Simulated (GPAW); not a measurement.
# NiI2 monolayer: cost and accuracy of the plane-wave cutoff

Wanted: the cheapest choice of the plane-wave cutoff that holds the magnetic results of NiI2 monolayer.

Method: revPBE with U = 7.5 eV on Ni d; plane waves with GPAW's PAW setups, scalar-relativistic, in GPAW 26.7.0.

This is a report of a sequence of runs, with most program output left out.

## (1) The starting structure

The cell holds 3 atoms: 1 Ni and 2 I. Its edges and angles: a = 3.892 Å, b = 3.892 Å, c = 18.272 Å, α = 90.0°, β = 90.0°, γ = 120.0°. It derives from NiI2. one layer cut from the bulk crystal, unrelaxed, 15 A of vacuum. Vacuum lies along c.

As a file:

```
Ni I
1.0
     3.89200    0.00000    0.00000
    -1.94600    3.37057    0.00000
     0.00000    0.00000   18.27233
Ni I
1 2
Direct
  0.00000 0.00000 0.50000
  0.66667 0.33333 0.58954
  0.33333 0.66667 0.41046
```

## (2) Rung 1 (250 eV), start ferro +

The ladder starts at a low cutoff and climbs, to see from where on the results stand still.

order1.py reads:

```python
import json
import numpy as np
from ase import Atoms
from ase.parallel import paropen, parprint
from gpaw import GPAW

atoms = Atoms(['Ni', 'I', 'I'],
    cell=[[3.892, 0.0, 0.0],
         [-1.946, 3.370571, 0.0],
         [0.0, 0.0, 18.272333]],
    scaled_positions=[[0.0, 0.0, 0.5],
         [0.666667, 0.333333, 0.589543],
         [0.333333, 0.666667, 0.410457]],
    pbc=True,
    magmoms=[2.0, 0.0, 0.0])
atoms.calc = GPAW(mode={'name': 'pw', 'ecut': 250},
    xc='revPBE',
    kpts={'size': (6, 6, 1), 'gamma': True},
    occupations={'name': 'fermi-dirac', 'width': 0.05},
    convergence={'density': 1e-05, 'energy': 1e-05},
    maxiter=200,
    setups={'Ni': ':d,7.5'},
    symmetry={'tolerance': 1e-4},
    txt='order1.txt')
e = atoms.get_potential_energy(force_consistent=True)
res = {'free_energy': e, 'energy_sigma0': atoms.get_potential_energy(), 'fermi_energy': atoms.calc.get_fermi_level()}
res['moments'] = atoms.get_magnetic_moments().tolist()
res['total'] = atoms.get_magnetic_moment()
parprint('site moments (muB):', np.round(res['moments'], 3))
parprint(f"total moment: {res['total']:.3f} muB")
parprint(f'free energy: {e:.6f} eV')
atoms.calc.write('order1.gpw')
with paropen('results.json', 'w') as f:
    json.dump(res, f)
```

On the command line:

```sh
$ OMP_NUM_THREADS=1 mpirun -n 2 gpaw python order1.py > order1.log
```

Run time: 12 s. Hardware: 2 MPI ranks of Arm Neoverse V2, shared host; peak memory 0.38 GiB; 24 s of CPU time.

Spin moment in the augmentation sphere by atom:

| atom | spin moment in the augmentation sphere (μB) |
| --- | --- |
| Ni1 | 1.75 |
| I2 | 0.07 |
| I3 | 0.07 |

Read from the output:

```
magnetization : 2 μB
final state   : ferromagnetic
```

After 21 cycles the largest moment stands at 1.75 μB.

## (3) Rung 1 (250 eV), start antiferro q=(0,1/2,0) +-

The second start gives the energy difference between the two end states, the quantity that is followed up the ladder. Its q is in fractions of the reciprocal vectors of the first run's cell.

order2.py reads:

```python
import json
import numpy as np
from ase import Atoms
from ase.parallel import paropen, parprint
from gpaw import GPAW

atoms = Atoms(['Ni', 'Ni', 'I', 'I', 'I', 'I'],
    cell=[[3.892, 0.0, 0.0],
         [-3.892, 6.741142, 0.0],
         [0.0, 0.0, 18.272333]],
    scaled_positions=[[0.0, 0.0, 0.5],
         [0.0, 0.5, 0.5],
         [0.666667, 0.1666665, 0.589543],
         [0.666667, 0.6666665, 0.589543],
         [0.333333, 0.3333335, 0.410457],
         [0.333333, 0.8333335, 0.410457]],
    pbc=True,
    magmoms=[2.0, -2.0, 0.0, 0.0, 0.0, 0.0])
atoms.calc = GPAW(mode={'name': 'pw', 'ecut': 250},
    xc='revPBE',
    kpts={'size': (6, 3, 1), 'gamma': True},
    occupations={'name': 'fermi-dirac', 'width': 0.05},
    convergence={'density': 1e-05, 'energy': 1e-05},
    maxiter=200,
    setups={'Ni': ':d,7.5'},
    symmetry={'tolerance': 1e-4},
    txt='order2.txt')
e = atoms.get_potential_energy(force_consistent=True)
res = {'free_energy': e, 'energy_sigma0': atoms.get_potential_energy(), 'fermi_energy': atoms.calc.get_fermi_level()}
res['moments'] = atoms.get_magnetic_moments().tolist()
res['total'] = atoms.get_magnetic_moment()
parprint('site moments (muB):', np.round(res['moments'], 3))
parprint(f"total moment: {res['total']:.3f} muB")
parprint(f'free energy: {e:.6f} eV')
atoms.calc.write('order2.gpw')
with paropen('results.json', 'w') as f:
    json.dump(res, f)
```

On the command line:

```sh
$ OMP_NUM_THREADS=1 mpirun -n 2 gpaw python order2.py > order2.log
```

Run time: 67 s. Hardware: 2 MPI ranks; peak memory 0.51 GiB; 2.2 min of CPU time.

Spin moment in the augmentation sphere by atom:

| atom | spin moment in the augmentation sphere (μB) |
| --- | --- |
| Ni1 | 1.75 |
| Ni2 | -1.75 |
| I3 | 0.02 |
| I4 | -0.02 |
| I5 | -0.02 |
| I6 | 0.02 |

Numbers from this step:

```
magnetization : 0 μB
final state   : antiferromagnetic
```

This start lies +4.1 meV a seeded atom from the first; its largest moment is 1.75 μB.

## (4) Rung 2 (325 eV), start ferro +

order1.py is the script of step 2 with these lines changed:

```diff
@@ -15,3 +15,3 @@
     magmoms=[2.0, 0.0, 0.0])
-atoms.calc = GPAW(mode={'name': 'pw', 'ecut': 250},
+atoms.calc = GPAW(mode={'name': 'pw', 'ecut': 325},
     xc='revPBE',
```

On the command line:

```sh
$ OMP_NUM_THREADS=1 mpirun -n 2 gpaw python order1.py > order1.log
```

It took 20 s on 2 MPI ranks; peak memory 0.44 GiB; 40 s of CPU time.

Read from the output:

```yaml
magnetization: 2 μB
final_state: ferromagnetic
largest_moment: 1.748 μB
```

The largest moment is that of rung 1, at 1.7 times its CPU time.

## (5) Rung 2 (325 eV), start antiferro q=(0,1/2,0) +-

order2.py is the script of step 3 with these lines changed:

```diff
@@ -18,3 +18,3 @@
     magmoms=[2.0, -2.0, 0.0, 0.0, 0.0, 0.0])
-atoms.calc = GPAW(mode={'name': 'pw', 'ecut': 250},
+atoms.calc = GPAW(mode={'name': 'pw', 'ecut': 325},
     xc='revPBE',
```

On the command line:

```sh
$ OMP_NUM_THREADS=1 mpirun -n 2 gpaw python order2.py > order2.log
```

The job ended after 1.9 min (2 MPI ranks; peak memory 0.68 GiB).

Read from the output:

- magnetization: 0 μB
- final state: antiferromagnetic
- largest moment: 1.753 μB

This start lies +4.2 meV a seeded atom from the first, a change of +0.1 meV since rung 1; its largest moment is 1.75 μB.

## (6) Rung 3 (400 eV), start ferro +

order1.py is the script of step 4 with these lines changed:

```diff
@@ -15,3 +15,3 @@
     magmoms=[2.0, 0.0, 0.0])
-atoms.calc = GPAW(mode={'name': 'pw', 'ecut': 325},
+atoms.calc = GPAW(mode={'name': 'pw', 'ecut': 400},
     xc='revPBE',
```

On the command line:

```sh
$ OMP_NUM_THREADS=1 mpirun -n 2 gpaw python order1.py > order1.log
```

It took 25 s on 2 MPI ranks; peak memory 0.48 GiB.

Numbers from this step:

| Quantity | Value |
| --- | --- |
| magnetization | 2 μB |
| final state | ferromagnetic |
| largest moment | 1.749 μB |

The largest moment is that of rung 2, at 1.2 times its CPU time.

## (7) Rung 3 (400 eV), start antiferro q=(0,1/2,0) +-

order2.py is the script of step 5 with these lines changed:

```diff
@@ -18,3 +18,3 @@
     magmoms=[2.0, -2.0, 0.0, 0.0, 0.0, 0.0])
-atoms.calc = GPAW(mode={'name': 'pw', 'ecut': 325},
+atoms.calc = GPAW(mode={'name': 'pw', 'ecut': 400},
     xc='revPBE',
```

On the command line:

```sh
$ OMP_NUM_THREADS=1 mpirun -n 2 gpaw python order2.py > order2.log
```

Elapsed: 2.6 min, on 2 MPI ranks; peak memory 0.77 GiB; 5.1 min of CPU time.

This step gave:

```yaml
magnetization: 0 μB
final_state: antiferromagnetic
largest_moment: 1.753 μB
```

This start lies +4.2 meV a seeded atom from the first, a change of +0.0 meV since rung 2; its largest moment is 1.75 μB.

## (8) Rung 4 (500 eV), start ferro +

order1.py is the script of step 6 with these lines changed:

```diff
@@ -15,3 +15,3 @@
     magmoms=[2.0, 0.0, 0.0])
-atoms.calc = GPAW(mode={'name': 'pw', 'ecut': 400},
+atoms.calc = GPAW(mode={'name': 'pw', 'ecut': 500},
     xc='revPBE',
```

On the command line:

```sh
$ OMP_NUM_THREADS=1 mpirun -n 2 gpaw python order1.py > order1.log
```

It took 34 s on 2 MPI ranks; peak memory 0.53 GiB.

Numbers from this step:

```
magnetization  : 2 μB
final state    : ferromagnetic
largest moment : 1.749 μB
```

The largest moment is that of rung 3, at 1.4 times its CPU time.

## (9) Rung 4 (500 eV), start antiferro q=(0,1/2,0) +-

order2.py is the script of step 7 with these lines changed:

```diff
@@ -18,3 +18,3 @@
     magmoms=[2.0, -2.0, 0.0, 0.0, 0.0, 0.0])
-atoms.calc = GPAW(mode={'name': 'pw', 'ecut': 400},
+atoms.calc = GPAW(mode={'name': 'pw', 'ecut': 500},
     xc='revPBE',
```

On the command line:

```sh
$ OMP_NUM_THREADS=1 mpirun -n 2 gpaw python order2.py > order2.log
```

The job ended after 3.6 min (2 MPI ranks; peak memory 0.97 GiB; 7.2 min of CPU time).

This step gave:

* magnetization: 0 μB
* final state: antiferromagnetic
* largest moment: 1.753 μB

This start lies +4.2 meV a seeded atom from the first, a change of +0.0 meV since rung 3; its largest moment is 1.75 μB.

## (10) Rung 5 (650 eV), start ferro +

order1.py is the script of step 8 with these lines changed:

```diff
@@ -15,3 +15,3 @@
     magmoms=[2.0, 0.0, 0.0])
-atoms.calc = GPAW(mode={'name': 'pw', 'ecut': 500},
+atoms.calc = GPAW(mode={'name': 'pw', 'ecut': 650},
     xc='revPBE',
```

On the command line:

```sh
$ OMP_NUM_THREADS=1 mpirun -n 2 gpaw python order1.py > order1.log
```

Elapsed: 48 s, on 2 MPI ranks; peak memory 0.68 GiB; 96 s of CPU time.

This step gave:

```yaml
magnetization: 2 μB
final_state: ferromagnetic
largest_moment: 1.749 μB
```

The largest moment is that of rung 4, at 1.4 times its CPU time.

## (11) Rung 5 (650 eV), start antiferro q=(0,1/2,0) +-

order2.py is the script of step 9 with these lines changed:

```diff
@@ -18,3 +18,3 @@
     magmoms=[2.0, -2.0, 0.0, 0.0, 0.0, 0.0])
-atoms.calc = GPAW(mode={'name': 'pw', 'ecut': 500},
+atoms.calc = GPAW(mode={'name': 'pw', 'ecut': 650},
     xc='revPBE',
```

On the command line:

```sh
$ OMP_NUM_THREADS=1 mpirun -n 2 gpaw python order2.py > order2.log
```

Run time: 5.1 min. Hardware: 2 MPI ranks; peak memory 1.3 GiB; 10 min of CPU time.

Numbers from this step:

* magnetization: 0 μB
* final state: antiferromagnetic
* largest moment: 1.753 μB

This start lies +4.2 meV a seeded atom from the first, a change of -0.0 meV since rung 4; its largest moment is 1.75 μB.

## (12) Rung 6 (800 eV), start ferro +

order1.py is the script of step 10 with these lines changed:

```diff
@@ -15,3 +15,3 @@
     magmoms=[2.0, 0.0, 0.0])
-atoms.calc = GPAW(mode={'name': 'pw', 'ecut': 650},
+atoms.calc = GPAW(mode={'name': 'pw', 'ecut': 800},
     xc='revPBE',
```

On the command line:

```sh
$ OMP_NUM_THREADS=1 mpirun -n 2 gpaw python order1.py > order1.log
```

It took 69 s on 2 MPI ranks; peak memory 0.79 GiB; 2.3 min of CPU time.

Read from the output:

```
magnetization  : 2 μB
final state    : ferromagnetic
largest moment : 1.749 μB
```

The largest moment is that of rung 5, at 1.4 times its CPU time.

## (13) Rung 6 (800 eV), start antiferro q=(0,1/2,0) +-

order2.py is the script of step 11 with these lines changed:

```diff
@@ -18,3 +18,3 @@
     magmoms=[2.0, -2.0, 0.0, 0.0, 0.0, 0.0])
-atoms.calc = GPAW(mode={'name': 'pw', 'ecut': 650},
+atoms.calc = GPAW(mode={'name': 'pw', 'ecut': 800},
     xc='revPBE',
```

On the command line:

```sh
$ OMP_NUM_THREADS=1 mpirun -n 2 gpaw python order2.py > order2.log
```

It took 8.1 min on 2 MPI ranks; peak memory 1.6 GiB.

This step gave:

```yaml
magnetization: 0 μB
final_state: antiferromagnetic
largest_moment: 1.753 μB
```

This start lies +4.2 meV a seeded atom from the first, a change of -0.0 meV since rung 5; its largest moment is 1.75 μB.

## (14) Side by side

Ladder, by row:

| rung | cutoff (eV) | state from the first start | state from the second start | second less first (meV a seeded atom) | moment, first (μB) | moment, second (μB) | CPU time (s) |
| --- | --- | --- | --- | --- | --- | --- | --- |
| 1 | 250 | ferromagnetic | antiferromagnetic | 4.111 | 1.748 | 1.752 | 158.4 |
| 2 | 325 | ferromagnetic | antiferromagnetic | 4.172 | 1.748 | 1.753 | 273.9 |
| 3 | 400 | ferromagnetic | antiferromagnetic | 4.19 | 1.749 | 1.753 | 358.1 |
| 4 | 500 | ferromagnetic | antiferromagnetic | 4.196 | 1.749 | 1.753 | 501 |
| 5 | 650 | ferromagnetic | antiferromagnetic | 4.196 | 1.749 | 1.753 | 711.1 |
| 6 | 800 | ferromagnetic | antiferromagnetic | 4.195 | 1.749 | 1.753 | 1113 |

## (15) Outcome

```json
{
  "range of the moment in the table, first start": "1.75 to 1.75 μB",
  "range of CPU time": "2.6 min to 19 min",
  "range of the energy difference": "4.11 to 4.20 meV a seeded atom",
  "first rung from which all stay within 2 meV of the last": "1"
}
```

**Reading.** From rung 1 on the result stays within 0.084 meV of the last rung, inside the margin of 2 meV set for it, at 14 % of the last rung's cost. The first start ends lower on every rung of the table; whether functional and cell give the true order is another question.

[Logs and program files are shortened in this print: banners, set-up blocks, solver, clock and traceback lines can be left out without a mark of their own.]

[Logs are printed without paths, hosts, clocks, repeated set-up lines and the standing remarks that a program may print on its own settings, such as how far it seeks lower states.]

[Hosts, paths, dates, database ids (printed as entryN), source tags and the programs' standing remarks are cut or masked in the printed files.]

[Where a cell is said to come from a database of computed structures, the database is the Materials Project.]
